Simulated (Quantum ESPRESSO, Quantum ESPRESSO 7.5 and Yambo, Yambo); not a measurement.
# OsClF (1T monolayer (Janus)): G0W0 with and without spin-orbit coupling

Wanted: the effect of spin-orbit coupling on the quasiparticle gap of OsClF (1T monolayer (Janus)).

Calculated with Quantum ESPRESSO 7.5 and Yambo 5.3.0; PBE and many-body steps on it, plane waves.

Most raw output is cut from this account.

## (1) The starting structure

The cell holds 3 atoms: 1 Os, 1 F and 1 Cl. Cell: a = 3.487 Å, b = 3.487 Å, c = 14.000 Å, α = 90.0°, β = 90.0°, γ = 120.0°. Vacuum lies along c.

The structure was relaxed with PBE. The runs that relaxed it are not among those shown. Spin-orbit coupling is left out unless a step names it.

## (2) Empty states on the mesh, 9×9×1 mesh, 94 bands

This step: Quantum ESPRESSO 7.5; DFT, PBE, plane waves, norm-conserving pseudopotentials.

The sums over transitions need many empty states on a uniform mesh; this step solves for them.

Input file pw.in:

```
&control
  calculation = 'nscf'
  prefix = 'x'
  outdir = 'o'
  pseudo_dir = 'pseudo'
/
&system
  ibrav = 0
  nat = 3
  ntyp = 3
  ecutwfc = 72.0
  nbnd = 94
  force_symmorphic = .true.
/
&electrons
  conv_thr = 1e-9
  electron_maxstep = 80
  diago_full_acc = .true.
  diago_thr_init = 5e-6
/
ATOMIC_SPECIES
  Os 190.23 Os.upf
  F 18.998 F.upf
  Cl 35.45 Cl.upf
CELL_PARAMETERS angstrom
  3.4865083883 -0.0000000001 0.0000000000
  -1.7432541941 3.0194048348 0.0000000000
  0.0000000000 0.0000000000 14.0000000000
ATOMIC_POSITIONS crystal
  Os 0.0000000000 0.0000000000 0.4997666318
  F 0.3333333333 0.6666666667 0.5757877442
  Cl 0.6666666667 0.3333333333 0.4244456239
K_POINTS automatic
  9 9 1 0 0 0
```

Launch:

```console
$ OMP_NUM_THREADS=1 mpirun -n 4 pw.x -nk 4 -in pw.in > pw.out
```

Wall time 20 s (4 MPI ranks of Arm Neoverse V2, shared host); peak memory 0.6 GiB.

Numbers from this step:

| Property | Result |
| --- | --- |
| gap | 1.325 eV |
| k of the valence top | 0, 0.1111, 0 |
| k of the conduction bottom | 0.2222, 0.2222, 0 |
| least direct gap | 1.693 eV |
| k points computed | 12 |
| lowest point of the top converged band, above the valence top | 37.27 eV |

On this mesh the gap is 1.325 eV.

The density comes from a self-consistent run that is not shown.

## (3) Conversion and set-up

This step: Yambo 5.3.0; conversion and set-up on PBE, plane waves, norm-conserving pseudopotentials.

The states are converted to the many-body program's format and the q mesh is built.

Launch:

```console
$ (cd o/x.save; p2y > p2y.log; mv SAVE ../..); yambo > setup.log
```

## (4) Scalar-relativistic

Now the one-shot GW correction: screening in the RPA, then the self-energy of the levels asked for.

This step: G0W0 on PBE, plane waves, norm-conserving pseudopotentials.

Input file gw1.in:

```
HF_and_locXC
gw0
dyson
ppa
em1d
rim_cut
rim_w
RandQpts= 3000000
RandGvec= 100 RL
CUTGeo= "slab z"
RandGvecW= 9 RL
EXXRLvcs= 72 Ry
VXCRLvcs= 288 Ry
Chimod= "HARTREE"
% BndsRnXp
 1 | 94 |
%
NGsBlkXp= 8 Ry
% LongDrXp
 1 | 1 | 0 |
%
% GbndRnge
 1 | 94 |
%
DysSolver= "n"
ExtendOut
PPAPntXp= 27.21138 eV
% QPkrange
 2 | 2 | 14 | 17 |
 10 | 10 | 14 | 17 |
 1 | 1 | 14 | 17 |
%
```

Launch:

```console
$ OMP_NUM_THREADS=1 mpirun -n 4 yambo -F gw1.in -J gw1 -C gw1 > gw1.log
```

This step gave:

```
G0W0 gap on the points computed              : 2.709 eV
starting gap on the mesh                     : 1.325 eV
k of the valence top                         : 0, 0.1111, 0
k of the conduction bottom                   : 0.2222, 0.2222, 0
least direct G0W0 gap on the computed points : 2.869 eV
Z at the valence top                         : 0.7553
Z at the conduction bottom                   : 0.7599
```

The gap on the mesh goes from 1.32 eV to 2.71 eV, a correction of +1.38 eV.

## (5) Empty states on the mesh, 9×9×1 mesh, 188 bands

This step: Quantum ESPRESSO 7.5; DFT, PBE with spin-orbit coupling, plane waves, norm-conserving pseudopotentials.

pw.in, as its differences from that of step 2:

```diff
@@ -11,4 +11,6 @@
   ecutwfc = 72.0
-  nbnd = 94
+  nbnd = 188
   force_symmorphic = .true.
+  noncolin = .true.
+  lspinorb = .true.
 /
```

Launch:

```console
$ OMP_NUM_THREADS=1 mpirun -n 4 pw.x -nk 4 -in pw.in > pw.out
```

Elapsed: 2.1 min, on 4 MPI ranks; peak memory 1.6 GiB; 8.4 min of CPU time.

This step gave:

```
gap                                                           : 1.112 eV
k of the valence top                                          : 0.1111, 0.1111, 0
k of the conduction bottom                                    : 0.2222, 0.2222, 0
least direct gap                                              : 1.311 eV
k points computed                                             : 12
lowest point of the top converged band, above the valence top : 37.08 eV
```

On this mesh the gap is 1.112 eV.

The density comes from a self-consistent run that is not shown, made with spin-orbit coupling and fully relativistic files.

## (6) Conversion and set-up

This step: Yambo 5.3.0; conversion and set-up on PBE with spin-orbit coupling, plane waves, norm-conserving pseudopotentials.

Launch:

```console
$ (cd o/x.save; p2y > p2y.log; mv SAVE ../..); yambo > setup.log
```

## (7) With spin-orbit coupling

This step: G0W0 on PBE with spin-orbit coupling, plane waves, norm-conserving pseudopotentials.

Input file gw3.in:

```
HF_and_locXC
gw0
dyson
ppa
em1d
rim_cut
rim_w
RandQpts= 3000000
RandGvec= 100 RL
CUTGeo= "slab z"
RandGvecW= 9 RL
EXXRLvcs= 72 Ry
VXCRLvcs= 288 Ry
Chimod= "HARTREE"
% BndsRnXp
 1 | 188 |
%
NGsBlkXp= 8 Ry
% LongDrXp
 1 | 1 | 0 |
%
% GbndRnge
 1 | 188 |
%
DysSolver= "n"
ExtendOut
PPAPntXp= 27.21138 eV
% QPkrange
 6 | 6 | 27 | 34 |
 10 | 10 | 27 | 34 |
 7 | 7 | 27 | 34 |
 1 | 1 | 27 | 34 |
%
```

Launch:

```console
$ OMP_NUM_THREADS=1 mpirun -n 4 yambo -F gw3.in -J gw3 -C gw3 > gw3.log
```

Numbers from this step:

```yaml
g0w0_gap_on_the_mesh: 2.403 eV
starting_gap_on_the_mesh: 1.112 eV
k_of_the_valence_top: 0.1111, 0.1111, 0
k_of_the_conduction_bottom: 0.1111, 0.2222, 0
least_direct_g0w0_gap_on_the_computed_points: 2.481 eV
z_at_the_valence_top: 0.7557
z_at_the_conduction_bottom: 0.7643
```

Against G0W0 in Yambo (9×9×1 mesh, 94 bands, screening to 108.8 eV, Godby-Needs plasmon pole), the gap moves by −0.306 eV.

## (8) The runs together

```
                     run   mesh  bands  screening cutoff (eV)  DFT gap (eV)  gap on the mesh (eV)  direct (eV)
     scalar-relativistic  9×9×1     94                  108.8         1.325                 2.709        2.869
with spin-orbit coupling  9×9×1    188                  108.8         1.112                 2.403        2.481
```

## (9) Summary of results

| Property | Result |
| --- | --- |
| scalar-relativistic | 2.709 eV |
| with spin-orbit coupling | 2.403 eV |
| known limits | not at the basis limit; no spin polarisation; d states lean on the start; no spin-orbit coupling in some runs |

With spin-orbit coupling: −0.306 eV against scalar-relativistic, −0.213 eV of it in the start. Bands and cutoff are finite, so the gap is not at the basis limit. The miss can reach some tenths of an eV and take either sign; the mesh is an error of its own. The runs have no spin polarisation. For a closed low-spin shell that is the natural state; where a d or f shell is open it is a constraint, and the gap is then not the crystal's own. With d states at the gap, one-shot GW leans hard on its start.

[Paths, hosts, dates, memory and timing lines, banners, echoed tables and standing remarks are left out of the program output.]

[Logs are printed without paths, hosts, clocks, repeated set-up lines and the standing remarks that a program may print on its own settings, such as how far it seeks lower states.]

[Runs of the session that timed out or met a known fault of the program may be left out.]

[Hosts, paths, dates, database ids (printed as entryN), source tags and the programs' standing remarks are cut or masked in the printed files.]
